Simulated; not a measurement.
**k-point convergence of GW for Te2Pd (1T monolayer)**

Aim: the G0W0 gap of Te2Pd (1T monolayer) on a series of meshes, at fixed bands and cutoff.

Calculated with an electronic-structure code; G0W0 on PBEsol, plane waves, PAW.

### Step 1. The structure

The cell holds 3 atoms: 1 Pd and 2 Te. Its edges and angles: a = 3.971 Å, b = 3.971 Å, c = 28.600 Å, α = 90.0°, β = 90.0°, γ = 120.0°. Vacuum lies along c.

The structure was relaxed with PBEsol. The runs that relaxed it are not among those shown. Spin-orbit coupling is left out unless a step names it. The default PAW set here is soft_2. Its files were made with PBE. The Coulomb interaction is cut off across the vacuum.

### Step 2. The 3×3×1 mesh

Now the one-shot GW correction: screening in the RPA, then the self-energy of the levels asked for.

The input, input.yaml:

```yaml
crystal:
  lattice:
    - [3.9710432562, 0.0, 0.0]
    - [-1.9855216281, 3.4390243394, 0.0]
    - [0.0, 0.0, 28.6]
  atoms:
    - { symbol: Pd, position: [0.0, 0.0, 0.5] }
    - { symbol: Te, position: [0.3333333333, 0.6666666667, 0.5475690904] }
    - { symbol: Te, position: [0.6666666667, 0.3333333333, 0.4524309096] }
  periodic: [true, true, false]
kpoints:
  mp_grid: { grid: [3, 3, 1] }
hamiltonian:
  xc: pbesol
scf:
  occupations: { method: fixed }
gw:
  n_empty_bands: 241
  ecut_chi: 42.0
  qp_bands: [v2, c2]
  qp_kpoints: band_edges
  screening: { model: contour_deformation }
```

Command:

```bash
dft run input.yaml --threads 4 --pin off --max-ram 13824MiB --backend cpu --events-out ev --progress --plain --runs-dir out
```

Numbers of over 12 decimals in the logs are rounded to 6 here.

The program printed:

```text
Engine: dft, aarch64-unknown-linux-gnu
Pseudopotentials: kind: paw
Pseudopotential: Pd, paw, valence charge 18, recommended cutoff 420 eV (normal), Pd.paw
Pseudopotential: Te, paw, valence charge 16, recommended cutoff 420 eV (normal), Te.paw
Functional definition: PBEsol
  exchange = pbesol_x
  correlation = pbesol_c
Crystal: 3 atoms, lattice volume = 390.576 Å³
Basis set: ecut = 420 eV, 7715 PW (Γ)
Bands: 30, of which v1, the nominal top of the filled ones, is band 25 counted from 1 (24 counted from 0)
Symmetry: 12 space group operations
Space group: P-3m1 (ITA 164), of the structure as read, at distance tolerance 7.3e-5 Å
k-points: 3 of 9
Non-local potential: Pd, projectors of the file, l = 0: 2, l = 1: 2, l = 2: 2, l = 3: 1
Non-local potential: Te, projectors of the file, l = 0: 2, l = 1: 2, l = 2: 2, l = 3: 2
PAW form: soft (Blöchl's): semilocal exchange-correlation on the pseudo side does not see the compensation charge
PAW frozen core: Pd, regenerated for the run's functional, and the local potential with it (the file was generated under x = pbe(κ = 0.804, μ = 0.219515), c = pbe(β = 0.066725))
PAW frozen core: Te, regenerated for the run's functional, and the local potential with it (the file was generated under x = pbe(κ = 0.804, μ = 0.219515), c = pbe(β = 0.066725))
PAW one-centre angular grid: Pd, 590 points (default); XC on 64 Gauss nodes
PAW one-centre angular grid: Te, 590 points (default); XC on 64 Gauss nodes
Initial density: superposition of atomic densities (neutral atoms: chi_scale 0, normalization atom), corrected by the library's trained network
Initial wavefunctions: pseudopotential atomic-orbital guess
Functional: x = pbesol(κ = 0.804, μ = 0.123457), c = pbesol(β = 0.046)
SCF iter   1: F=—  HF=-20710.456766 eV  |F-HF|=—  |Δ(HF+E_count)|=         —  Δρ=3.81e-3  dr2=6.76e-2  ethr=1.77e-3  ⟨swp⟩=6.3  Hψ=457  notcnv=0  defer=9
preconditioner: auto → Resta (q_TF=auto, 1.937 Å⁻¹)  ε∞=2.1  [insulator: Δε(μ)=0.628 eV  Ē_g=8.329 eV  n_scr=46 (ndim 8)  ℏωp=8.8 eV  f_vac=0.765  ε∞_Penn≈2.1  vacuum switching on, ρ_ref=5.0e-3 e/Å³]
SCF iter   2: F=—  HF=-20710.448469 eV  |F-HF|=—  |Δ(HF+E_count)|=   8.30e-3  Δρ=3.51e-3  dr2=7.68e-2  ethr=1.35e-4  ⟨swp⟩=3.7  Hψ=273  notcnv=0  defer=9
SCF iter   3: F=—  HF=-20710.436915 eV  |F-HF|=—  |Δ(HF+E_count)|=   1.16e-2  Δρ=1.03e-3  dr2=5.88e-3  ethr=1.35e-4  ⟨swp⟩=3.0  Hψ=128  notcnv=0  defer=9
SCF iter   4: F=—  HF=-20710.435799 eV  |F-HF|=—  |Δ(HF+E_count)|=   1.12e-3  Δρ=1.84e-4  dr2=2.27e-4  ethr=1.18e-5  ⟨swp⟩=3.0  Hψ=159  notcnv=0  defer=9
SCF iter   5: F=—  HF=-20710.435831 eV  |F-HF|=—  |Δ(HF+E_count)|=   3.25e-5  Δρ=5.30e-5  dr2=1.66e-5  ethr=4.53e-7  ⟨swp⟩=3.3  Hψ=190  notcnv=0  defer=9
SCF iter   6: F=—  HF=-20710.435850 eV  |F-HF|=—  |Δ(HF+E_count)|=   1.85e-5  Δρ=3.53e-5  dr2=3.76e-6  ethr=3.31e-8  ⟨swp⟩=3.0  Hψ=186  notcnv=0  defer=9
SCF iter   7: F=—  HF=-20710.435849 eV  |F-HF|=—  |Δ(HF+E_count)|=   1.38e-6  Δρ=7.21e-6  dr2=1.39e-7  ethr=7.53e-9  ⟨swp⟩=2.7  Hψ=162  notcnv=0  defer=9
SCF iter   8: F=-20710.435849 eV  HF=-20710.435849 eV  |F-HF|=8.25e-9  |Δ(HF+E_count)|=   3.62e-8  Δρ=2.74e-6  dr2=2.49e-8  ethr=2.00e-10  ⟨swp⟩=20.7  Hψ=484  notcnv=0
SCF 1 converged in 8 iterations: F = -20710.435849 eV  dr2 = 2.49e-8
[...]
NSCF: frozen V_eff on 3 k-points
G₀W₀ screening: q 1/3
[... further progress lines ...]
NSCF: frozen V_eff on 1 k-points
NSCF: frozen V_eff on 1 k-points
[...]
SCF converged after 8 iterations
Free energy (F): -20710.435849 eV
Harris-Foulkes:  -20710.435849 eV  (|F-HF|=8.25e-9)
Internal energy: -20710.435849 eV  (E = F + TS)
E sigma→0 (E₀):  -20710.435849 eV
Fermi energy:    -4.416705 eV
--- Per-component energies (eV) ---
  E_band       = -1546.308712
  E_kinetic    = 875.685951
  E_local      = -100427.251718  (includes V_loc(G=0)·N_el)
  E_nonlocal   = -397.535445
  E_hartree    = 49956.385724
  E_xc         = -414.732645
  E_vxc        = -419.893876  (∫ρ·V_xc dr)
  E_paw        = -12854.204093  (= ΣΔE_a)
  E_vpaw       = -1090.098364  (= ΣTr[D̂ρ^β])
  E_aug_tail   = -0.000177  (compensation charges beyond the density's cutoff)
  E_ewald      = 42550.164399
  E_core_change = 1.052154  (= ΣΔE_core)
  E_smearing   = -0.000000  (= −TS)
  E_closure    = -0.000000  (closes the sum)
  Σ components = -20710.435849   (vs F -20710.435849, Δ=0.00e0)
--- Band table (eV) ---
  k-point 0: bands = [... 21 lower, -6.4905, -5.2532, -4.4167, -4.4167, -2.6607, -2.6607, -0.6113 (-0.6142°), -0.5284, ... 1 higher]
  k-point 1: bands = [... 21 lower, -7.3070, -6.7978, -5.9113, -5.6196, -3.7707, -2.8805, -0.6149, 0.5495, ... 1 higher]
  k-point 2: bands = [... 21 lower, -7.8473, -6.9954, -6.5583, -6.5583, -3.8736, -3.8736, 0.5539, 1.9846, ... 1 higher]
  ° read free of the cell's end (the report's vacuum.weakly_bound_levels)
--- G₀W₀: contour deformation, 7 samples at zero and on the imaginary axis and 1 off it, 9 q-points, 241 empty bands' worth ---
  eigenvalues of the whole cell's RPA ε∞ on this k-mesh (on a slab, of 1 + 4πα/V) = 1.1816, 3.6325, 3.6325; static W/v taken at q = 0 is 0.473561
  bands read: the sum over 266 bands ends inside a degenerate multiplet in 1 slot, whose members it reads at an even weight; the widest, k=2: bands 266 to 267 (counted from 1) at 1/2 each
  gw.qp_kpoints: band_edges: 3 of 3 stored k-points solved, in 1 pass; an edge of the gap read off the rows below is read off those points alone
    ik  band        ε_KS         Σx   Σc(E_QP)       V_xc       Z   E_QP_lin       E_QP  E_QP is
     0    24     -4.4167   -16.2035     1.0861   -15.2192  0.7135    -4.3152    -4.3149  root
     0    25     -4.4167   -16.2035     1.0861   -15.2192  0.7135    -4.3152    -4.3149  root
     0    26     -2.6607   -16.7277    -2.2200   -19.8017  0.7010    -1.7661    -1.8067  root
     0    27     -2.6607   -16.7277    -2.2200   -19.8017  0.7010    -1.7661    -1.8067  root
     1    24     -5.9113   -18.4829     2.1166   -16.3850  0.6957    -5.8927    -5.8927  root
     1    25     -5.6196   -17.1116     1.6034   -15.4926  0.7021    -5.6352    -5.6352  root
     1    26     -3.7707   -14.7471    -2.3562   -17.8073  0.6992    -3.0366    -3.0668  root
     1    27     -2.8805   -15.3443    -2.4146   -18.5535  0.6979    -2.0488    -2.0859  root
     2    24     -6.5583   -24.4867     3.5790   -20.9551  0.6760    -6.5108    -6.5109  root
     2    25     -6.5583   -24.4867     3.5790   -20.9551  0.6760    -6.5108    -6.5109  root
     2    26     -3.8736   -14.2373    -2.3689   -17.3033  0.7038    -3.1507    -3.1764  root
     2    27     -3.8736   -14.2373    -2.3689   -17.3033  0.7038    -3.1507    -3.1764  root
```

Elapsed: 14 s, on 4 threads of Arm Neoverse V1, shared host; peak memory 1.2 GiB.

Numbers from this step:

```
bands summed                                 : 266
plane waves in the screening matrix          : 235
q-points in the mesh                         : 9
G0W0 gap on the mesh                         : 1.138 eV
k of the valence top                         : 0, 0, 0
k of the conduction bottom                   : 0.3333, 0.3333, 0
starting gap on the mesh                     : 0.5431 eV
Z at the valence top                         : 0.7135
Z at the conduction bottom                   : 0.7038
least direct G0W0 gap on the computed points : 2.508 eV
```

The gap on the mesh goes from 0.54 eV to 1.14 eV, a correction of +0.60 eV. Between the two edge states, bare exchange in place of the xc potential would open the gap by 4.05 eV, and correlation takes back 3.46 eV.

### Step 3. The 6×6×1 mesh

Only the mesh changes. It samples the long-range screening, which converges on its own terms.

Edit input.yaml of step 2 so:

```diff
@@ -11,3 +11,3 @@
 kpoints:
-  mp_grid: { grid: [3, 3, 1] }
+  mp_grid: { grid: [6, 6, 1] }
 hamiltonian:
```

The program printed:

```text
[...]
Crystal: 3 atoms, lattice volume = 390.576 Å³
Basis set: ecut = 420 eV, 7715 PW (Γ)
Bands: 30, of which v1, the nominal top of the filled ones, is band 25 counted from 1 (24 counted from 0)
[... 1 set-up line as in the run before ...]
[...]
k-points: 7 of 36
[...]
SCF iter   1: F=—  HF=-20710.303671 eV  |F-HF|=—  |Δ(HF+E_count)|=         —  Δρ=4.23e-3  dr2=8.88e-2  ethr=1.77e-3  ⟨swp⟩=6.4  Hψ=1044  notcnv=0  defer=21
[...]
SCF iter   7: F=-20710.284094 eV  HF=-20710.284094 eV  |F-HF|=1.63e-8  |Δ(HF+E_count)|=   8.72e-7  Δρ=3.72e-6  dr2=9.08e-8  ethr=2.00e-10  ⟨swp⟩=21.9  Hψ=1304  notcnv=0
SCF 1 converged in 7 iterations: F = -20710.284094 eV  dr2 = 9.08e-8
[...]
NSCF: frozen V_eff on 7 k-points
G₀W₀ screening: q 1/7
[... further progress lines ...]
SCF converged after 7 iterations
Free energy (F): -20710.284094 eV
[...]
Internal energy: -20710.284094 eV  (E = F + TS)
[...]
0    25     -4.6350   -15.8407     0.8593   -15.2066  0.6604    -4.4130    -4.4098  root
     0    26     -2.8772   -16.6884    -2.4795   -19.7898  0.6524    -2.2104    -2.2555  root
     0    27     -2.8772   -16.6884    -2.4795   -19.7898  0.6524    -2.2104    -2.2555  root
     1    24     -5.0755   -17.5484     1.4355   -16.3263  0.6690    -4.8576    -4.8621  root
     1    25     -4.9642   -14.1993     0.9440   -13.3419  0.6456    -4.8783    -4.8776  root
     1    26     -4.1631   -15.7177    -1.9835   -18.2490  0.6602    -3.5770    -3.6153  root
     1    27     -3.0586   -15.3562    -2.6998   -18.6410  0.6315    -2.4481    -2.4735  root
[...]
5    26     -4.0767   -14.6188    -2.3130   -17.4406  0.6507    -3.5385    -3.5678  root ?
[...]
6    24     -6.7515   -24.4460     3.7318   -20.8973  0.6166    -6.5731    -6.5684  root
     6    25     -6.7515   -24.4460     3.7318   -20.8973  0.6166    -6.5731    -6.5684  root
     6    26     -4.0554   -14.2011    -2.5076   -17.2229  0.6455    -3.5152    -3.5412  root
     6    27     -4.0554   -14.2011    -2.5076   -17.2229  0.6455    -3.5152    -3.5412  root
[key lines of the parts left out:]
Fermi energy:    -4.634955 eV
```

Elapsed: 56 s, on 4 threads; peak memory 1.7 GiB.

This step gave:

- bands summed: 266
- plane waves in the screening matrix: 235
- q-points in the mesh: 36
- G0W0 gap on the mesh: 0.7945 eV
- k of the valence top: 0, 0, 0
- k of the conduction bottom: 0, 0.1667, 0
- starting gap on the mesh: 0.4718 eV
- Z at the valence top: 0.6604
- Z at the conduction bottom: 0.6602
- least direct G0W0 gap on the computed points: 1.247 eV

Against the run with 3×3×1 mesh, 241 empty bands, screening to 42 eV, the gap moves by −0.34 eV, while the start moved by −0.07 eV. A band edge is found at another k point on this mesh.

### Step 4. The 9×9×1 mesh

Edit input.yaml of step 3 so:

```diff
@@ -11,3 +11,3 @@
 kpoints:
-  mp_grid: { grid: [6, 6, 1] }
+  mp_grid: { grid: [9, 9, 1] }
 hamiltonian:
```

The program printed:

```text
[...]
Crystal: 3 atoms, lattice volume = 390.576 Å³
Basis set: ecut = 420 eV, 7715 PW (Γ)
Bands: 30, of which v1, the nominal top of the filled ones, is band 25 counted from 1 (24 counted from 0)
[... 1 set-up line as in the run before ...]
[...]
k-points: 12 of 81
[...]
10    27     -3.6307   -14.5703    -2.8023   -17.8898  0.6141    -3.0647    -3.1134  root ?
    11    24     -6.7089   -24.4945     3.7300   -20.9339  0.6102    -6.5426    -6.5396  root
    11    25     -6.7089   -24.4945     3.7300   -20.9339  0.6102    -6.5426    -6.5396  root
    11    26     -4.0192   -14.2119    -2.5352   -17.2483  0.6339    -3.4667    -3.5180  root
    11    27     -4.0192   -14.2119    -2.5352   -17.2483  0.6339    -3.4667    -3.5180  root
[key lines of the parts left out:]
SCF converged after 7 iterations
Free energy (F): -20710.304688 eV
Fermi energy:    -4.595694 eV
```

Wall time 3.5 min (4 threads); peak memory 1.7 GiB; 13 min of CPU time.

Numbers from this step:

* bands summed: 266
* plane waves in the screening matrix: 235
* G0W0 gap on the mesh: 0.5490 eV
* k of the valence top: 0, 0, 0
* k of the conduction bottom: 0, 0.2222, 0
* starting gap on the mesh: 0.2342 eV
* least direct G0W0 gap on the computed points: 1.044 eV

Against the run with 6×6×1 mesh, 241 empty bands, screening to 42 eV, the gap moves by −0.25 eV, while the start moved by −0.24 eV. A band edge is found at another k point on this mesh.

### Step 5. The meshes together

Times are wall times on 4 threads of Arm Neoverse V1, shared host, good to a factor of about two.

| mesh | points | irreducible | start (eV) | G0W0 (eV) | shift (eV) | mean of 1 + 4πα/V (set by the cell height) | time |
| --- | --- | --- | --- | --- | --- | --- | --- |
| 3×3×1 | 9 | 3 | 0.543 | 1.138 | +0.595 | 2.82 | 14 s |
| 6×6×1 | 36 | 7 | 0.472 | 0.794 | +0.323 | 8.63 | 56 s |
| 9×9×1 | 81 | 12 | 0.234 | 0.549 | +0.315 | 7.39 | 3.5 min |

### Step 6. Outcome

```json
{
  "3×3×1": "1.138 eV (shift +0.595)",
  "6×6×1": "0.794 eV (shift +0.323)",
  "9×9×1": "0.549 eV (shift +0.315)",
  "settings": "PBEsol start, 241 empty bands, 42 eV"
}
```

What this shows: The shift is +0.60 eV on 3×3×1 and +0.31 eV on 9×9×1. On 9×9×1 the edges lie at Γ and (0.000, 0.222, 0.000), on 6×6×1 at Γ and (0.000, 0.167, 0.000), so these two shifts belong to different pairs of states. The mean of 1 + 4πα/V (set by the cell height) ranges from 2.82 to 8.63 and ends at 7.39. The starting gap changes too, by 0.31 eV, since the meshes hold different points and converge the density differently. From 9 to 81 points the time grows 15-fold. Bands and cutoff are modest here, so the values stand off the basis limit. With atoms this heavy and so narrow a gap, spin-orbit coupling can invert the bands. These scalar-relativistic gaps are then model values, not to be set against experiment, and a spin-orbit change taken from DFT can't simply be added. The mesh in the plane is coarse for a sheet; gap and any exciton binding can still move on denser ones. The runs have no spin polarisation. For a closed low-spin shell that is the natural state; where a d or f shell is open it is a constraint, and the gap is then not the crystal's own. With d states at the gap, one-shot GW leans hard on its start.

[Paths, hosts, dates, memory and timing lines, banners, echoed tables and standing remarks are left out of the program output.]

[Logs are printed without paths, hosts, clocks, repeated set-up lines and the standing remarks that a program may print on its own settings, such as how far it seeks lower states.]

[Runs of the session that timed out or met a known fault of the program may be left out.]

[Cells called generated may have been cut or substituted from an entry of the Crystallography Open Database or the Materials Project.]

[Hosts, paths, dates, database ids (printed as entryN), source tags and the programs' standing remarks are cut or masked in the printed files.]
